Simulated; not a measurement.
# 3-layer 2H-MoSe2 (2H stacking) in a perpendicular field

What dipole does a perpendicular field induce in the 3-layer 2H-MoSe2 (2H stacking), and does the gap follow? A positive field points along +c.

Program: an electronic-structure code. Level of theory: plane-wave DFT, PBE-D4, built-in PAW, in the first sound run; inputs show where later runs differ. Results are calculated unless marked as measured.

### Step 1. Set-up

The cell holds 9 atoms: 6 Se and 3 Mo. Its edges and angles: a = 3.320 Å, b = 3.320 Å, c = 64.593 Å, α = 90.0°, β = 90.0°, γ = 120.0°. Regions: layer 1: 2H-MoSe2, 3 atoms (2 Se and 1 Mo); layer 2: 2H-MoSe2, 3 atoms (2 Se and 1 Mo); layer 3: 2H-MoSe2, 3 atoms (2 Se and 1 Mo). Vacuum lies along c.

### Step 2. Relaxation

The starting cell is a guess, so the in-plane lattice and the atoms are relaxed first, with the slab cut off from its images along the normal.

The input, input.yaml:

```yaml
crystal:
  lattice:
    - [3.32, 0.0, 0.0]
    - [-1.66, 2.8752043406, 0.0]
    - [0.0, 0.0, 64.5931910183]
  atoms:
    - { symbol: Se, position: [0.3333333333, 0.6666666667, 0.3700080399] }
    - { symbol: Mo, position: [0.0, 0.0, 0.397341135] }
    - { symbol: Se, position: [0.3333333333, 0.6666666667, 0.4246742302] }
    - { symbol: Se, position: [0.0, 0.0, 0.4726669048] }
    - { symbol: Mo, position: [0.3333333333, 0.6666666667, 0.5] }
    - { symbol: Se, position: [0.0, 0.0, 0.5273330952] }
    - { symbol: Se, position: [0.3333333333, 0.6666666667, 0.5753257698] }
    - { symbol: Mo, position: [0.0, 0.0, 0.602658865] }
    - { symbol: Se, position: [0.3333333333, 0.6666666667, 0.6299919601] }
  periodic: [true, true, false]
kpoints:
  mp_grid: { grid: [12, 12, 1] }
hamiltonian:
  xc: pbe
  dispersion: d4
scf:
  occupations: { method: fermi_dirac, width: 0.05 }
  convergence: { dr2_threshold: 1.0e-09 }
relax:
  f_tol: 0.004
  max_steps: 90
  cell: {}
output:
  write_potential: true
  write_density: true
  volumetric_format: npy
```

On the command line:

```bash
$ dft run input.yaml --threads 4 --pin off --max-ram 12288MiB --backend cpu --events-out ev --progress --plain --runs-dir out
```

Numbers of over 12 decimals in the logs are rounded to 6 here.

The log of the run:

```text
Warning: relax.cell: scf.convergence.dr2_threshold = 1e-9 eV is looser than the 1.25370000829e-10 eV advised for a relaxation that steers and ends on the stress (1e-10 eV for each atom of the cell: 9, times the square of relax.cell.stress_2d_tol = 0.05 N/m over 26.8 Å (the atoms' height at the walk's start and 5 Å past either face), 1.866e-2 GPa, over a crystal's default 0.05). What an SCF threshold leaves in a stress goes as its square root, and in the free energy as the threshold itself, and one threshold admits the most on a small cell: [figures from the program's tests cut] Set scf.convergence.dr2_threshold to 1.25370000829e-10 eV or tighter. [rest of the remark cut]
Engine: dft, x86_64-unknown-linux-gnu
Pseudopotentials: kind: paw
Pseudopotential: Se, paw, valence charge 16, recommended cutoff 420 eV (normal), Se.paw
Pseudopotential: Mo, paw, valence charge 14, recommended cutoff 420 eV (normal), Mo.paw
Functional definition: PBE
  parameter kappa = 0.804
  parameter beta = 0.066725
  exchange = pbe_x(kappa = kappa, mu = beta*pi^2/3)
  correlation = pbe_c(beta = beta)
Crystal: 9 atoms, lattice volume = 616.586 Å³
Basis set: ecut = 420 eV, 12251 PW (Γ), exchange–correlation on 48×48×864 points (8 copies of the dense FFT grid, shifted against one another)
Bands: 83, of which v1, the nominal top of the filled ones, is band 69 counted from 1 (68 counted from 0)
Symmetry: 12 space group operations
Space group: P-6m2 (ITA 187), of the structure as read, at distance tolerance 8.5e-5 Å
k-points: 19 of 144 (time reversal used)
Non-local potential: Se, projectors of the file, l = 0: 2, l = 1: 2, l = 2: 3, l = 3: 1
Non-local potential: Mo, projectors of the file, l = 0: 3, l = 1: 2, l = 2: 2, l = 3: 1
PAW form: soft (Blöchl's): semilocal exchange-correlation on the pseudo side does not see the compensation charge
PAW one-centre angular grid: Se, 590 points (default); XC on 64 Gauss nodes
PAW one-centre angular grid: Mo, 590 points (default); XC on 64 Gauss nodes
Initial density: superposition of atomic densities (neutral atoms: chi_scale 0, normalization atom), corrected by the library's trained network
Initial wavefunctions: pseudopotential atomic-orbital guess
Functional: x = pbe(κ = 0.804, μ = 0.219515), c = pbe(β = 0.066725)
SCF iter   1: F=—  HF=-47691.993355 eV  |F-HF|=—  |Δ(HF+E_count)|=         —  Δρ=3.18e-3  dr2=2.32e-1  ethr=1.77e-3  ⟨swp⟩=13.3  Hψ=8431  notcnv=0  defer=9
preconditioner: auto → Resta (q_TF=auto, 2.126 Å⁻¹)  ε∞=3.0  [insulator: Δε(μ)=0.908 eV  Ē_g=7.797 eV  σ=0.050 eV  W_gap=1.00  n_scr=42 (ndim 8)  ℏωp=11.0 eV  f_vac=0.686  D(μ)=0.00/eV (n_scr^D=0)  ε∞_Penn≈3.0  vacuum switching on, ρ_ref=4.4e-3 e/Å³]
SCF iter   2: F=—  HF=-47692.027721 eV  |F-HF|=—  |Δ(HF+E_count)|=   3.44e-2  Δρ=3.28e-3  dr2=5.10e-1  ethr=1.68e-4  ⟨swp⟩=3.7  Hψ=3453  notcnv=0  defer=45
SCF iter   3: F=—  HF=-47691.992115 eV  |F-HF|=—  |Δ(HF+E_count)|=   3.56e-2  Δρ=1.18e-3  dr2=6.02e-3  ethr=1.68e-4  ⟨swp⟩=3.2  Hψ=2481  notcnv=0  defer=43
SCF iter   4: F=—  HF=-47691.997700 eV  |F-HF|=—  |Δ(HF+E_count)|=   5.59e-3  Δρ=8.84e-4  dr2=1.78e-2  ethr=4.36e-6  ⟨swp⟩=3.4  Hψ=3021  notcnv=0  defer=38
SCF iter   5: F=—  HF=-47691.996234 eV  |F-HF|=—  |Δ(HF+E_count)|=   1.47e-3  Δρ=1.16e-4  dr2=1.88e-4  ethr=4.36e-6  ⟨swp⟩=3.0  Hψ=2266  notcnv=0  defer=38
SCF iter   6: F=—  HF=-47691.996229 eV  |F-HF|=—  |Δ(HF+E_count)|=   4.41e-6  Δρ=5.47e-5  dr2=4.44e-5  ethr=1.36e-7  ⟨swp⟩=3.6  Hψ=3160  notcnv=0  defer=38
SCF iter   7: F=—  HF=-47691.996209 eV  |F-HF|=—  |Δ(HF+E_count)|=   2.02e-5  Δρ=3.86e-5  dr2=2.75e-5  ethr=3.22e-8  ⟨swp⟩=3.0  Hψ=2551  notcnv=0  defer=38
SCF iter   8: F=—  HF=-47691.996205 eV  |F-HF|=—  |Δ(HF+E_count)|=   4.64e-6  Δρ=1.54e-5  dr2=3.19e-6  ethr=2.00e-8  ⟨swp⟩=2.2  Hψ=1912  notcnv=0  defer=38
SCF iter   9: F=—  HF=-47691.996216 eV  |F-HF|=—  |Δ(HF+E_count)|=   1.15e-5  Δρ=4.97e-6  dr2=3.68e-7  ethr=2.32e-9  ⟨swp⟩=2.3  Hψ=2178  notcnv=0  defer=38
SCF iter  10: F=—  HF=-47691.996216 eV  |F-HF|=—  |Δ(HF+E_count)|=   7.40e-8  Δρ=6.40e-7  dr2=3.99e-9  ethr=2.66e-10  ⟨swp⟩=2.9  Hψ=2439  notcnv=0  defer=38
SCF iter  11: F=—  HF=-47691.996216 eV  |F-HF|=—  |Δ(HF+E_count)|=   2.15e-8  Δρ=4.22e-7  dr2=8.50e-9  ethr=1.00e-12  ⟨swp⟩=12.9  Hψ=12200  notcnv=0
SCF iter  12: F=—  HF=-47691.996216 eV  |F-HF|=—  |Δ(HF+E_count)|=   3.26e-9  Δρ=1.50e-7  dr2=1.29e-9  ethr=2.89e-12  ⟨swp⟩=2.1  Hψ=1899  notcnv=0  defer=38
SCF iter  13: F=-47691.996216 eV  HF=-47691.996216 eV  |F-HF|=7.06e-10  |Δ(HF+E_count)|=   1.13e-9  Δρ=6.38e-8  dr2=9.11e-11  ethr=1.00e-12  ⟨swp⟩=9.8  Hψ=8419  notcnv=0
SCF 1 converged in 13 iterations: F = -47691.996216 eV  dr2 = 9.11e-11
  greatest PAW one-centre occupation: 1.000 electrons in one spin orbital (limit 2), on the Se atom at site 3 (counted from 0), in its partial waves of l = 2
relax step   1: F+E_penalty+E_count = -47691.99621614 eV  Δ(F+E_penalty+E_count) = +0.000e0 eV  max|allowed force component| = 1.380e0 eV/Å  Δτ_max = 0.0000 Å  P = +1.459 N/m  Ω = 616.586 Å³  fix = [c, alpha, beta]  reactions: c +0.000 N/m  (13 SCF iters, accepted)
Crystal: 9 atoms, lattice volume = 639.478 Å³
Basis set: ecut = 420 eV, 12563 PW (Γ), exchange–correlation on 48×48×864 points (8 copies of the dense FFT grid, shifted against one another)
Initial density: handed on by an earlier stage of this run
Initial wavefunctions: those handed on with the density
iter 1 solved again at ethr=3.25e-4 eV; its pass at ethr=3.10e-3 eV (dr2=4.48e-1 eV) is discarded
SCF iter   1: F=—  HF=-47692.149209 eV  |F-HF|=—  |Δ(HF+E_count)|=         —  Δρ=7.50e-3  dr2=4.55e-1  ethr=3.25e-4  ⟨swp⟩=3.2  Hψ=9751  notcnv=0
preconditioner: auto → Resta (q_TF=auto, 2.113 Å⁻¹)  ε∞=2.8  [insulator: Δε(μ)=0.518 eV  Ē_g=8.149 eV  σ=0.050 eV  W_gap=0.99  n_scr=42 (ndim 8)  ℏωp=10.8 eV  f_vac=0.695  D(μ)=0.01/eV (n_scr^D=0)  ε∞_Penn≈2.8  vacuum switching on, ρ_ref=4.8e-3 e/Å³]
SCF iter   2: F=—  HF=-47692.111260 eV  |F-HF|=—  |Δ(HF+E_count)|=   3.79e-2  Δρ=4.84e-3  dr2=3.19e-1  ethr=3.25e-4  ⟨swp⟩=3.4  Hψ=2827  notcnv=0
SCF iter   3: F=—  HF=-47692.072565 eV  |F-HF|=—  |Δ(HF+E_count)|=   3.87e-2  Δρ=2.51e-3  dr2=4.11e-2  ethr=2.31e-4  ⟨swp⟩=3.0  Hψ=2741  notcnv=0  defer=28
SCF iter   4: F=—  HF=-47692.068095 eV  |F-HF|=—  |Δ(HF+E_count)|=   4.47e-3  Δρ=7.12e-4  dr2=2.57e-3  ethr=2.98e-5  ⟨swp⟩=2.7  Hψ=2560  notcnv=0  defer=45
SCF iter   5: F=—  HF=-47692.068161 eV  |F-HF|=—  |Δ(HF+E_count)|=   6.57e-5  Δρ=1.56e-4  dr2=3.39e-4  ethr=1.86e-6  ⟨swp⟩=3.4  Hψ=2854  notcnv=0  defer=45
[...]
SCF 3 converged in 14 iterations: F = -47692.453333 eV  dr2 = 2.45e-10
relax step   3: F+E_penalty+E_count = -47692.45333340 eV  Δ(F+E_penalty+E_count) = -3.852e-1 eV  max|allowed force component| = 1.311e-1 eV/Å  Δτ_max = 0.1935 Å  P = -7.294 N/m  Ω = 623.532 Å³  energy of the carried Pulay correction = -2.509e-4 eV  fix = [c, alpha, beta]  reactions: c -0.000 N/m  (14 SCF iters, accepted)
[...]
relax step   4: F+E_penalty+E_count = -47692.47889551 eV  Δ(F+E_penalty+E_count) = -2.556e-2 eV  max|allowed force component| = 4.100e-2 eV/Å  Δτ_max = 0.1948 Å  P = +0.216 N/m  Ω = 602.034 Å³  energy of the carried Pulay correction = +5.350e-4 eV  fix = [c, alpha, beta]  reactions: c +0.000 N/m  (12 SCF iters, accepted)
[...]
relax step   5: F+E_penalty+E_count = -47692.48145344 eV  Δ(F+E_penalty+E_count) = -2.558e-3 eV  max|allowed force component| = 3.791e-2 eV/Å  Δτ_max = 0.1006 Å  P = +0.185 N/m  Ω = 601.964 Å³  energy of the carried Pulay correction = +5.376e-4 eV  fix = [c, alpha, beta]  reactions: c +0.000 N/m  (13 SCF iters, accepted)
[...]
relax step   6: F+E_penalty+E_count = -47692.48193615 eV  Δ(F+E_penalty+E_count) = -4.827e-4 eV  max|allowed force component| = 3.365e-3 eV/Å  Δτ_max = 0.0189 Å  P = -0.064 N/m  Ω = 602.320 Å³  energy of the carried Pulay correction = +5.244e-4 eV  fix = [c, alpha, beta]  reactions: c -0.000 N/m  (11 SCF iters, accepted)
[...]
relax step   7: F+E_penalty+E_count = -47692.48200049 eV  Δ(F+E_penalty+E_count) = -6.434e-5 eV  max|allowed force component| = 2.374e-3 eV/Å  Δτ_max = 0.0106 Å  P = +0.015 N/m  Ω = 602.188 Å³  energy of the carried Pulay correction = +5.293e-4 eV  fix = [c, alpha, beta]  reactions: c +0.000 N/m  (10 SCF iters, accepted)
Initial wavefunctions: pseudopotential atomic-orbital guess (no wavefunctions were taken with the density)
iter 1 solved again at ethr=5.08e-7 eV; its pass at ethr=3.10e-3 eV (dr2=7.00e-4 eV) is discarded
SCF iter   1: F=—  HF=-47692.481397 eV  |F-HF|=—  |Δ(HF+E_count)|=         —  Δρ=1.73e-5  dr2=2.66e-7  ethr=5.08e-7  ⟨swp⟩=6.3  Hψ=15379  notcnv=0
eigensolver tolerance schedule: the retry pair's looser diagonalisation over-reported the residual by 2632.33 of it (diagonalisation noise at 0.76 of the residual, at the tolerance the schedule requests for it); recorded, not acted on — ethr = c·dr2/N_el stays at c = 1.0e-1
SCF iter   2: F=—  HF=-47692.481417 eV  |F-HF|=—  |Δ(HF+E_count)|=   2.05e-5  Δρ=8.97e-6  dr2=7.42e-8  ethr=1.93e-10  ⟨swp⟩=5.6  Hψ=5359  notcnv=0
SCF iter   3: F=—  HF=-47692.481417 eV  |F-HF|=—  |Δ(HF+E_count)|=   6.51e-8  Δρ=2.75e-6  dr2=4.15e-8  ethr=5.37e-11  ⟨swp⟩=2.9  Hψ=3215  notcnv=0
SCF iter   4: F=—  HF=-47692.481417 eV  |F-HF|=—  |Δ(HF+E_count)|=   1.16e-9  Δρ=1.36e-6  dr2=2.36e-8  ethr=3.01e-11  ⟨swp⟩=3.0  Hψ=2487  notcnv=0
SCF iter   5: F=—  HF=-47692.481417 eV  |F-HF|=—  |Δ(HF+E_count)|=   1.11e-9  Δρ=5.06e-7  dr2=2.47e-9  ethr=1.71e-11  ⟨swp⟩=2.0  Hψ=2043  notcnv=0
SCF iter   6: F=-47692.481417 eV  HF=-47692.481417 eV  |F-HF|=2.33e-9  |Δ(HF+E_count)|=   1.19e-9  Δρ=1.65e-7  dr2=9.18e-10  ethr=1.00e-12  ⟨swp⟩=17.1  Hψ=12464  notcnv=0
SCF 8 converged in 6 iterations: F = -47692.481417 eV  dr2 = 9.18e-10
relax step   8: F+E_penalty+E_count = -47692.48141712 eV  Δ(F+E_penalty+E_count) = +5.834e-4 eV  max|allowed force component| = 2.326e-3 eV/Å  Δτ_max = 0.0000 Å  P = +0.020 N/m  Ω = 602.188 Å³  fix = [c, alpha, beta]  reactions: c +0.000 N/m  stress off target by 2.04e-2 N/m on what of the cell is left free  SCF on the basis re-selected at this cell (its energy is not comparable with the rows above)  (6 SCF iters)
basis re-selected at this cell: Δ(F+E_penalty+E_count) = +5.834e-4 eV, ΔP = +0.005 N/m vs the last step (what re-selecting the basis moved, of the pressure what is left beyond the Pulay correction that the steps carried, after the strain that the cell walked since its last selection, with what the two solves' SCF thresholds leave and, on support functions, any second-order correction that the steps lacked; it is no m [...]
WARN: The output density's exchange-correlation potential varies sharply where the density is thin. Do not read a vacuum level from v_tot or v_xc, or from such a field of the output density. On a cell that repeats whose density bears no net charge and no dipole along the vacuum's axis use v_es (v_loc + v_h of the components); under efield.dipole_correction with no amplitude use v_es + v_field, which holds any externa [...]
SCF converged after 6 iterations
Free energy (F): -47692.481417 eV
Harris-Foulkes:  -47692.481417 eV  (|F-HF|=2.33e-9)
Internal energy: -47692.481414 eV  (E = F + TS)
E sigma→0 (E₀):  -47692.481416 eV
Entropy (-TS):   -0.000003 eV (-0.000 meV/atom)
Fermi energy:    -4.533141 eV
--- Per-component energies (eV) ---
  E_band       = -4835.081941
  E_kinetic    = 2039.900752
  E_local      = -1844160.035929  (includes V_loc(G=0)·N_el)
  E_nonlocal   = -3143.714771
  E_hartree    = 920414.587782
  E_xc         = -1179.229483
  E_vxc        = -1280.944919  (∫ρ·V_xc dr)
  E_paw        = -21072.461007  (= ΣΔE_a)
  E_vpaw       = 880.514564  (= ΣTr[D̂ρ^β])
  E_aug_tail   = -0.003418  (compensation charges beyond the density's cutoff)
  E_ewald      = 899412.419486
  E_disp       = -3.944827  (pairwise vdW)
  E_smearing   = -0.000003  (= −TS)
  E_closure    = 0.000000  (closes the sum)
  Σ components = -47692.481417   (vs F -47692.481417, Δ=0.00e0)
--- Forces (eV/Å), atoms counted from 1 ---
  atom   1  Se     0.00000000     0.00000000    -0.00038715
  atom   2  Mo    -0.00000000     0.00000000     0.00047029
  atom   3  Se    -0.00000000     0.00000000    -0.00031851
  atom   4  Se     0.00000000     0.00000000     0.00232572
  atom   5  Mo    -0.00000000    -0.00000000     0.00000000
  atom   6  Se     0.00000000     0.00000000    -0.00232572
  atom   7  Se     0.00000000     0.00000000     0.00031851
  atom   8  Mo     0.00000000     0.00000000    -0.00047029
  atom   9  Se     0.00000000     0.00000000     0.00038715
  max |Σ_I F_I| component: 1.85e-17 eV/Å
--- 2D stress c σ (N/m, compression-positive) ---
        0.020416       0.000000       0.000000
        0.000000       0.020416       0.000000
        0.000000       0.000000       0.000000
  P = ½ c Tr σ = 0.0204 N/m
--- Band table (eV; the first three rows and the last of 19) ---
  k-point 0: bands = [... 65 lower, -6.3722, -5.8671, -5.2076, -4.9755, -2.4211, -2.4211, -2.3888, -2.3888, ... 10 higher]
  k-point 1: bands = [... 65 lower, -6.0510, -5.8475, -5.2631, -5.1186, -2.6383, -2.6379, -2.6308, -2.5612, ... 10 higher]
  k-point 2: bands = [... 65 lower, -6.0641, -5.9084, -5.6103, -5.5744, -3.2994, -3.1703, -3.0147, -2.9583, ... 10 higher]
  k-point 18: bands = [... 65 lower, -7.3658, -5.3840, -5.3003, -5.2199, -3.7330, -3.7278, -3.7248, -3.1827, ... 10 higher]
  the weakly bound empty levels are not read free of the cell's end (no_gap_told)
--- Relaxed structure (7 steps of the walk, 7 accepted, 1 SCFs on fresh bases) ---
  F+E_penalty+E_count = -47692.48141712 eV   max|allowed force component| = 2.326e-3 eV/Å   (the final SCF, on the basis selected at the relaxed cell)
  cell:  # Å, volume = 602.1877 Å³
    - [3.281008, -2.1645107501078275e-18, 0]
    - [-1.640504, 2.841436, 0]
    - [0, 0, 64.5931910183]
  atoms:
    - { symbol: Se, position: [0.333333, 0.666667, 0.374948] }
    - { symbol: Mo, position: [-1.2662092699636143e-18, -2.17018904013385e-17, 0.400858] }
    - { symbol: Se, position: [0.333333, 0.666667, 0.426775] }
    - { symbol: Se, position: [-5.120388309980568e-19, -2.1701890401338512e-17, 0.474089] }
    - { symbol: Mo, position: [0.333333, 0.666667, 0.5] }
    - { symbol: Se, position: [5.12038830997969e-19, -2.1701890401338512e-17, 0.525911] }
    - { symbol: Se, position: [0.333333, 0.666667, 0.573225] }
    - { symbol: Mo, position: [1.266209269963676e-18, -2.1701890401338503e-17, 0.599142] }
    - { symbol: Se, position: [0.333333, 0.666667, 0.625052] }
```

Wall time 2.8 min (4 threads of Intel Xeon Platinum 8488C (Sapphire Rapids), shared host); peak memory 1.8 GiB; 11 min of CPU time.

Step by step:

```tsv
step	energy less that of the first step (eV)	largest force component (eV/Å)	volume (Å³)
1	0.0000	1.3802	616.59
2	-0.0719	1.1813	639.48
3	-0.4571	0.1311	623.53
4	-0.4827	0.0410	602.03
5	-0.4852	0.0379	601.96
6	-0.4857	0.0034	602.32
7	-0.4858	0.0024	602.19
8*	-0.4852	0.0023	602.19
```

Relaxation steps marked * repeat the geometry before them on a plane-wave basis chosen anew for their cell, so energy and pressure can jump there.

The run keeps the 12 symmetry operations that it works with, so distortions that break them were not tested.

```tsv
cell as run	before	after	change
a (Å)	3.320	3.281	-1.2 %
b (Å)	3.320	3.281	-1.2 %
```

The atoms that moved most (Å, along periodic axes as changes of fractional coordinates times the final cell, across vacuum about the mean position):

```tsv
atom	dx	dy	dz	length
Se9	0.000	0.000	-0.319	0.319
Se1	0.000	0.000	0.319	0.319
Mo2	0.000	0.000	0.227	0.227
Mo8	0.000	0.000	-0.227	0.227
Se3	0.000	0.000	0.136	0.136
Se7	0.000	0.000	-0.136	0.136
Se4	0.000	0.000	0.092	0.092
Se6	0.000	0.000	-0.092	0.092
```

The lattice constant a goes from 3.320 to 3.281 Å.

(Part 1 of 3 ends here.)

[Logs are printed without paths, hosts, clocks, repeated set-up lines and the standing remarks that a program may print on its own settings, such as how far it seeks lower states.]

[Hosts, paths, dates, database ids (printed as entryN), source tags and the programs' standing remarks are cut or masked in the printed files.]

[Maps of the electrostatic potential energy from the program leave out the sawtooth potential of an applied field or a dipole correction, so their vacuum need not be flat; planar profiles and work functions include it.]
